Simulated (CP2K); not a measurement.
**Near-edge X-ray absorption of ammonia by TDDFT**

Wanted: line positions and strengths at the N K edge of ammonia.

Method: linear-response TDDFT with core-valence separation, all-electron GAPW, in CP2K 2026.2.

## 1. The starting structure

Bond lengths: N1–H2 1.019 Å, N1–H3 1.019 Å, N1–H4 1.019 Å. Angles: H2–N1–H3 106.0°, H2–N1–H4 106.0°, H3–N1–H4 106.0°.

## 2. Geometry

The start structure is a rough guess, built from the bonding pattern.

run.inp reads:

```
&GLOBAL
  PROJECT mol
  RUN_TYPE GEO_OPT
  PRINT_LEVEL LOW
  PREFERRED_DIAG_LIBRARY SCALAPACK
&END GLOBAL
&MOTION
  &GEO_OPT
    OPTIMIZER BFGS
    MAX_ITER 60
    MAX_FORCE 6.0E-4
    MAX_DR 6.0E-3
    RMS_DR 3.0E-3
  &END GEO_OPT
&END MOTION
&FORCE_EVAL
  &DFT
    BASIS_SET_FILE_NAME BASIS_MOLOPT_UZH
    POTENTIAL_FILE_NAME POTENTIAL_UZH
    CHARGE 0
    &MGRID
      CUTOFF 320
      REL_CUTOFF 40
    &END MGRID
    &SCF
      EPS_SCF 1.0E-6
      MAX_SCF 60
    &END SCF
    &XC
      &XC_FUNCTIONAL PBE
      &END XC_FUNCTIONAL
    &END XC
  &END DFT
  &SUBSYS
    &CELL
      ABC 9 9 9
      PERIODIC XYZ
    &END CELL
    &TOPOLOGY
      &CENTER_COORDINATES
      &END CENTER_COORDINATES
    &END TOPOLOGY
    &COORD
      N     0.001000   -0.004200    0.295600
      H    -0.578800   -0.739100   -0.107000
      H    -0.352500    0.872500   -0.085100
      H     0.930200   -0.129200   -0.103500
    &END COORD
    &KIND N
      BASIS_SET TZV2P-MOLOPT-PBE-GTH-q5
      POTENTIAL GTH-PBE-q5
    &END KIND
    &KIND H
      BASIS_SET TZV2P-MOLOPT-PBE-GTH-q1
      POTENTIAL GTH-PBE-q1
    &END KIND
  &END SUBSYS
&END FORCE_EVAL
```

The run is started by

```sh
$ OMP_NUM_THREADS=2 cp2k.psmp -i run.inp -o run.out
```

Numbers of over 12 decimals in the logs are rounded to 6 here.

The program printed:

```text
 [... set-up and first SCF ...]
    11 DIIS/Diag.  0.15E-05    0.2     0.00000075       -11.7386191212 -1.52E-10
  *** SCF run converged in    11 steps ***
  Electronic density on regular grids:         -8.0000000000       -0.0000000000
  Core density on regular grids:                7.9999999996       -0.0000000004
  Total charge density on r-space grids:       -0.0000000004
  Total charge density g-space grids:          -0.0000000004
  Overlap energy of the core charge distribution:               2.34863e-07
[...]
Total charge density on r-space grids:       -0.0000000002
  Total charge density g-space grids:          -0.0000000002
  Overlap energy of the core charge distribution:               2.10242e-07
  Self energy of the core charge distribution:                -29.066421
  Core Hamiltonian energy:                                      8.843293
  Hartree energy:                                              12.097617
  Exchange-correlation energy:                                 -3.613224
  Total energy:                                               -11.738735
 ENERGY| Total FORCE_EVAL ( QS ) energy [hartree]            -11.738735
```

Wall time 16 s (2 threads of Arm Neoverse V2, shared host); peak memory 0.49 GiB.

The optimisation converged. Bond lengths (Å): N–H 1.022.

## 3. N K edge, PBEh(45%), aug-cc-pVTZ

One atom of each bonding pattern is excited: N1 (bonded to 3 H).

run.inp reads:

```
&GLOBAL
  PROJECT mol
  RUN_TYPE ENERGY
  PRINT_LEVEL LOW
  PREFERRED_DIAG_LIBRARY SCALAPACK
&END GLOBAL
&FORCE_EVAL
  &DFT
    BASIS_SET_FILE_NAME EMSL_BASIS_SETS
    POTENTIAL_FILE_NAME POTENTIAL
    AUTO_BASIS RI_XAS MEDIUM
    CHARGE 0
    &MGRID
      CUTOFF 300
      REL_CUTOFF 50
      NGRIDS 5
    &END MGRID
    &QS
      METHOD GAPW
    &END QS
    &POISSON
      PERIODIC NONE
      PSOLVER WAVELET
    &END POISSON
    &SCF
      SCF_GUESS ATOMIC
      EPS_SCF 1.0E-07
      MAX_SCF 60
    &END SCF
    &XC
      &XC_FUNCTIONAL
        &HYB_GGA_XC_PBEH
          _BETA 0.45
        &END HYB_GGA_XC_PBEH
      &END XC_FUNCTIONAL
      &HF
        FRACTION 0.45
        &MEMORY
          MAX_MEMORY 3000
        &END MEMORY
      &END HF
    &END XC
    &XAS_TDP
      &DONOR_STATES
        DEFINE_EXCITED BY_INDEX
        ATOM_LIST 1
        STATE_TYPES 1s
        N_SEARCH 1
        LOCALIZE
      &END DONOR_STATES
      TAMM_DANCOFF T
      N_EXCITED 30
      GRID N 150 200
      &KERNEL
        RI_REGION 3
        &XC_FUNCTIONAL
          &HYB_GGA_XC_PBEH
            _BETA 0.45
          &END HYB_GGA_XC_PBEH
        &END XC_FUNCTIONAL
        &EXACT_EXCHANGE
          FRACTION 0.45
        &END EXACT_EXCHANGE
      &END KERNEL
    &END XAS_TDP
    &LOCALIZE
    &END LOCALIZE
  &END DFT
  &SUBSYS
    &CELL
      ABC 10 10 10
      PERIODIC NONE
    &END CELL
    &TOPOLOGY
      &CENTER_COORDINATES
      &END CENTER_COORDINATES
    &END TOPOLOGY
    &COORD
      N    -0.000145   -0.007854    0.296627
      H    -0.580396   -0.740085   -0.118581
      H    -0.353209    0.876400   -0.076292
      H     0.933750   -0.128461   -0.101753
    &END COORD
    &KIND N
      BASIS_SET aug-cc-pVTZ
      POTENTIAL ALL
    &END KIND
    &KIND H
      BASIS_SET aug-cc-pVTZ
      POTENTIAL ALL
    &END KIND
  &END SUBSYS
&END FORCE_EVAL
```

The program printed:

```text
[banner, memory and clock lines left out]
 [... set-up lines ...]
 [... banner ...]
 TOTAL NUMBERS AND MAXIMUM NUMBERS
  Total number of            - Atomic kinds:                                   2
                             - Atoms:                                          4
                             - Shell sets:                                    40
                             - Shells:                                        41
                             - Primitive Cartesian functions:                 55
                             - Cartesian basis functions:                    130
                             - Spherical basis functions:                    115
  Maximum angular momentum of the orbital basis functions:                     3
 SCF PARAMETERS         Density guess:                                    ATOMIC
                        max_scf:                                              60
                        max_scf_history:                                       0
                        max_diis:                                              4
                        eps_scf:                                        1.00E-07
                        eps_scf_history:                                0.00E+00
                        eps_diis:                                       1.00E-01
                        eps_eigval:                                     1.00E-05
                        level_shift [a.u.]:                             0.000000
                        Mixing method:                           DIRECT_P_MIXING
                        No outer SCF
 Extrapolation method: initial_guess
 Number of electrons:                                                         10
 Number of occupied orbitals:                                                  5
 Number of molecular orbitals:                                                 5
 Number of orbital functions:                                                115
 Number of independent orbital functions:                                    115
 SCF WAVEFUNCTION OPTIMIZATION
  Step     Update method      Time    Convergence         Total energy    Change
     1 P_Mix/Diag. 0.40E+00    2.9     0.20471259       -56.4898773218 -5.65E+01
     2 P_Mix/Diag. 0.40E+00    0.8     0.12895202       -56.4664046327  2.35E-02
     3 P_Mix/Diag. 0.40E+00    0.8     0.07879279       -56.4734340235 -7.03E-03
     4 DIIS/Diag.  0.68E-02    0.8     0.05027429       -56.4867044388 -1.33E-02
     5 DIIS/Diag.  0.10E-01    0.8     0.00488292       -56.5197559270 -3.31E-02
     6 DIIS/Diag.  0.27E-01    0.8     0.00422382       -56.5191089130  6.47E-04
     7 DIIS/Diag.  0.12E-01    0.8     0.00335986       -56.5197198004 -6.11E-04
     8 DIIS/Diag.  0.85E-03    0.8     0.00034823       -56.5198887490 -1.69E-04
     9 DIIS/Diag.  0.25E-03    0.8     0.00003624       -56.5198897234 -9.74E-07
    10 DIIS/Diag.  0.14E-04    0.8     0.00000260       -56.5198897406 -1.73E-08
    11 DIIS/Diag.  0.25E-05    0.8     0.00000070       -56.5198897407 -4.23E-11
    12 DIIS/Diag.  0.62E-06    0.8     0.00000022       -56.5198897407 -3.23E-12
    13 DIIS/Diag.  0.50E-07    0.8     0.00000003       -56.5198897407 -5.04E-13
  *** SCF run converged in    13 steps ***
  Electronic density on regular grids:         -7.9496783702        2.0503216298
  Core density on regular grids:               10.0000000000       -0.0000000000
  Hard and soft densities (Lebedev):          -60.4232097199      -58.3728892179
  Total Rho_soft + Rho1_hard - Rho1_soft       -9.9999988722
  Total charge density (r-space):               0.0000011278
  Total Rho_soft + Rho0_soft (g-space):         0.0000011030
  Overlap energy of the core charge distribution:               4.23849e-07
  Self energy of the core charge distribution:                -52.030999
  Core Hamiltonian energy:                                     -5.835964
  Hartree energy:                                              17.644252
  Exchange-correlation energy:                                 -2.087550
  Hartree-Fock Exchange energy:                                -3.442441
  GAPW| Exc from hard and soft atomic rho1:                    -2.422421
  GAPW| local Eh = 1 center integrals:                         -8.344769
  Total energy:                                               -56.519890
  !===========================================================================!
  !                              XAS TDP                                      !
  !    Starting TDDFPT driven X-rays absorption spectroscopy calculations     !
  !===========================================================================!
  # Create and initialize the XAS_TDP environment
 LOCALIZE| The spread relative to a set of orbitals is computed
 LOCALIZE| Orbitals to be localized: Those with index between          1 and        1
 LOCALIZE| Spread defined by the Berry phase operator
 LOCALIZE| Optimal unitary transformation generated by Jacobi algorithm
  XAS_TDP| Reference calculation: Restricted Closed-Shell Kohn-Sham
  XAS_TDP| Tamm-Dancoff Approximation (TDA): On
  XAS_TDP| Transition Dipole Representation: VELOCITY
  XAS_TDP| EPS_PGF_XAS: 1.0E-05 (= EPS_PGF_ORB)
  XAS_TDP| EPS_FILTER: 1.0E-10
  XAS_TDP| Radial Grid(s) Info: Kind,  na,  nr
                                   N, 150, 200
  XAS_TDP| RI Region's Radius:  3.00 Ang
  XAS_TDP| XC Kernel Functional(s) used for the kernel:
 [... set-up lines ...]
  XAS_TDP| Exact Exchange Kernel: Yes
  EXACT_EXCHANGE| Scale: 0.450
  EXACT_EXCHANGE| Potential : Coulomb
  EXACT_EXCHANGE| EPS_SCREENING: 1.0E-08
  XAS_TDP| Overlap matrix occupation:  1.00
  # Localizing core orbitals for better identification
    Spread Functional     sum_in -w_i ln(|z_in|^2)    sum_in w_i(1-|z_in|^2)
                          sum_in w_i(1-|z_in|^2)/n
    Initial Spread (Berry) :                 0.0709601964        0.0708675002
                                             0.0708675002
    Localization by iterative Jacobi rotation
    Localization  for spin   1 converged in      1 iterations
    Spread Functional     sum_in -w_i ln(|z_in|^2)    sum_in w_i(1-|z_in|^2)
                          sum_in w_i(1-|z_in|^2)/n
    Total Spread (Berry) :                   0.0709601964        0.0708675002
                                             0.0708675002
  # Diagonalize localized MOs wrt the KS matrix in the subspace of each excited
    atom for better donor state identification.
  # Assign the relevant subset of the    1  lowest energy MOs to excited atoms
                    Associated    Associated        Distance to   MO spread (Ang^2)
  Spin  MO index    atom index     atom kind    MO center (Ang)   -w_i ln(|z_ij|^2)
     1         1             1             N          1.908E-04           1.987E-02
  # Integrating the xc kernel on the atomic grids ...
      Excited atom, natoms in RI_REGION:
                 1                    4
  # Computing the RI 3-center Coulomb integrals ...
  # Computing the RI 3-center Exchange integrals for batch    1(/   1) of 1 atoms of kind: N
  # Start of calculations for donor state of type 1s for atom   1 of kind N
    The following localized MO(s) have been associated with the donor state(s)
    based on the overlap with the components of a minimal STO basis:
                                             Spin   MO index     overlap(sum)
                                                1          1          1.00240
    The next best overlap for spin 1 is 0.00000 for MO with index    1
    Mulliken population analysis retricted to the associated MO(s) yields:
                                                  Spin  MO index     charge
                                                     1         1      1.003
    Calculations done:
    First singlet XAS excitation energy (eV):                396.671136
  !===========================================================================!
  !     End of TDDFPT driven X-rays absorption spectroscopy calculations      !
  !===========================================================================!
 ENERGY| Total FORCE_EVAL ( QS ) energy [hartree]            -56.519890
```

Wall time 18 s (2 threads); peak memory 1 GiB.

115 basis functions. The leading line of an atom is its first one with 35 % of the strongest within 2.5 eV of its lowest line over the strength cut. The first lines with a strength over 0.0015, states within 0.01 eV together:

| atom | energy (eV) | states | strength, one atom |
| --- | --- | --- | --- |
| N1 (bonded to 3 H) | 396.67 | 1 | 0.0071 |
|  | 398.03 | 2 | 0.0500 |
|  | 399.17 | 1 | 0.0136 |
|  | 400.01 | 2 | 0.0303 |
|  | 400.85 | 2 | 0.0055 |
|  | 404.14 | 1 | 0.0192 |
|  | 405.75 | 3 | 0.0270 |

On this uncorrected scale the thresholds (GW2X ionisation energy less its shift, from the run below) lie at N1 399.6 eV; lines above them are discretised continuum.

Broadened with Gaussians of full width 0.5 eV, alike atoms added (oscillator strength per eV; rows of zeros left out):

| E (eV) | sum |
| --- | --- |
| 396.25 | 0.002 |
| 396.50 | 0.010 |
| 396.75 | 0.012 |
| 397.00 | 0.004 |
| 397.50 | 0.004 |
| 397.75 | 0.040 |
| 398.00 | 0.093 |
| 398.25 | 0.055 |
| 398.50 | 0.008 |
| 398.75 | 0.004 |
| 399.00 | 0.019 |
| 399.25 | 0.024 |
| 399.50 | 0.011 |
| 399.75 | 0.028 |
| 400.00 | 0.057 |
| 400.25 | 0.030 |
| 400.50 | 0.007 |
| 400.75 | 0.009 |
| 401.00 | 0.008 |
| 401.25 | 0.002 |
| 403.75 | 0.007 |
| 404.00 | 0.028 |
| 404.25 | 0.032 |
| 404.50 | 0.009 |
| 404.75 | 0.001 |
| 405.25 | 0.004 |
| 405.50 | 0.031 |
| 405.75 | 0.069 |
| 406.00 | 0.040 |
| 406.25 | 0.006 |
| 407.50 | 0.003 |
| 407.75 | 0.009 |
| 408.00 | 0.009 |
| 408.25 | 0.002 |
| 408.75 | 0.001 |
| 409.00 | 0.002 |
| 409.25 | 0.001 |
| 409.50 | 0.001 |
| 409.75 | 0.001 |
| 410.00 | 0.001 |

## 4. GW2X correction, N K edge

Changed: GW2X switched on. The orbitals of the earlier run with this functional and basis are copied in, so most of the SCF is skipped.

Changes to run.inp since step 3:

```diff
@@ -25,3 +25,3 @@
     &SCF
-      SCF_GUESS ATOMIC
+      SCF_GUESS RESTART
       EPS_SCF 1.0E-07
@@ -64,2 +64,4 @@
       &END KERNEL
+      &GW2X
+      &END GW2X
     &END XAS_TDP
```

The program printed:

```text
 [... SCF ...]
 Total energy:                                               -56.519890
 [...]
  # Start of calculations for donor state of type 1s for atom   1 of kind N
    The following localized MO(s) have been associated with the donor state(s)
    based on the overlap with the components of a minimal STO basis:
                                             Spin   MO index     overlap(sum)
                                                1          1          1.00240
    The next best overlap for spin 1 is 0.00000 for MO with index    1
    Mulliken population analysis retricted to the associated MO(s) yields:
                                                  Spin  MO index     charge
                                                     1         1      1.003
    - GW2X correction for donor MO with spin  1 and MO index    1:
                             iteration                convergence (eV)
                                     1                       15.124785
                                     2                        2.995026
                                     3                        0.045038
                                     4                        0.000009
      Final GW2X shift for this donor MO (eV):   4.593588
    Calculations done:
    First singlet XAS excitation energy (eV):                401.264724
    Ionization potentials for XPS (GW2X):                    404.171935
  !===========================================================================!
  !     End of TDDFPT driven X-rays absorption spectroscopy calculations      !
  !===========================================================================!
 ENERGY| Total FORCE_EVAL ( QS ) energy [hartree]            -56.217347
```

Run time: 8.7 s. Hardware: 2 threads; peak memory 1 GiB; 14 s of CPU time.

The closing ENERGY line (-56.217 Ha) differs from the SCF total energy (-56.520 Ha); it is printed after the GW2X step and isn't used here.

Against PBEh(45%) in aug-cc-pVTZ, the leading line moves by +4.59 eV, to 402.62 eV.

| atom | GW2X shift (eV) | core ionisation energy (eV) | leading line (eV) | term value (eV) |
| --- | --- | --- | --- | --- |
| N1 | 4.59 | 404.17 | 402.62 | 1.55 |

## 5. Another functional, N K edge

Changed: functional from PBEh(45%) to BHandHLYP.

Changes to run.inp since step 3:

```diff
@@ -31,8 +31,7 @@
       &XC_FUNCTIONAL
-        &HYB_GGA_XC_PBEH
-          _BETA 0.45
-        &END HYB_GGA_XC_PBEH
+        &HYB_GGA_XC_BHANDHLYP
+        &END HYB_GGA_XC_BHANDHLYP
       &END XC_FUNCTIONAL
       &HF
-        FRACTION 0.45
+        FRACTION 0.5
         &MEMORY
@@ -56,8 +55,7 @@
         &XC_FUNCTIONAL
-          &HYB_GGA_XC_PBEH
-            _BETA 0.45
-          &END HYB_GGA_XC_PBEH
+          &HYB_GGA_XC_BHANDHLYP
+          &END HYB_GGA_XC_BHANDHLYP
         &END XC_FUNCTIONAL
         &EXACT_EXCHANGE
-          FRACTION 0.45
+          FRACTION 0.5
         &END EXACT_EXCHANGE
```

The program printed:

```text
 [... SCF ...]
 Total energy:                                               -56.546469
 [...]
  # Start of calculations for donor state of type 1s for atom   1 of kind N
    The following localized MO(s) have been associated with the donor state(s)
    based on the overlap with the components of a minimal STO basis:
                                             Spin   MO index     overlap(sum)
                                                1          1          1.00235
    The next best overlap for spin 1 is 0.00000 for MO with index    1
    Mulliken population analysis retricted to the associated MO(s) yields:
                                                  Spin  MO index     charge
                                                     1         1      1.003
    Calculations done:
    First singlet XAS excitation energy (eV):                398.822201
  !===========================================================================!
  !     End of TDDFPT driven X-rays absorption spectroscopy calculations      !
  !===========================================================================!
 ENERGY| Total FORCE_EVAL ( QS ) energy [hartree]            -56.546469
```

Wall time 17 s (2 threads); peak memory 1 GiB; 30 s of CPU time.

Against PBEh(45%) in aug-cc-pVTZ, the leading line moves by +2.15 eV, to 400.18 eV; the strength of N1's goes from 0.0500 to 0.0615. The next line of N1 over the strength cut lies 1.21 eV higher, against 1.14.

(Continued in part 2 of 2.)

[Banner, clock and machine lines of the logs are left out without a mark of their own.]

[Logs are printed without paths, hosts, clocks, repeated set-up lines and the standing remarks that a program may print on its own settings, such as how far it seeks lower states.]

[Hosts, paths, dates, database ids (printed as entryN), source tags and the programs' standing remarks are cut or masked in the printed files.]
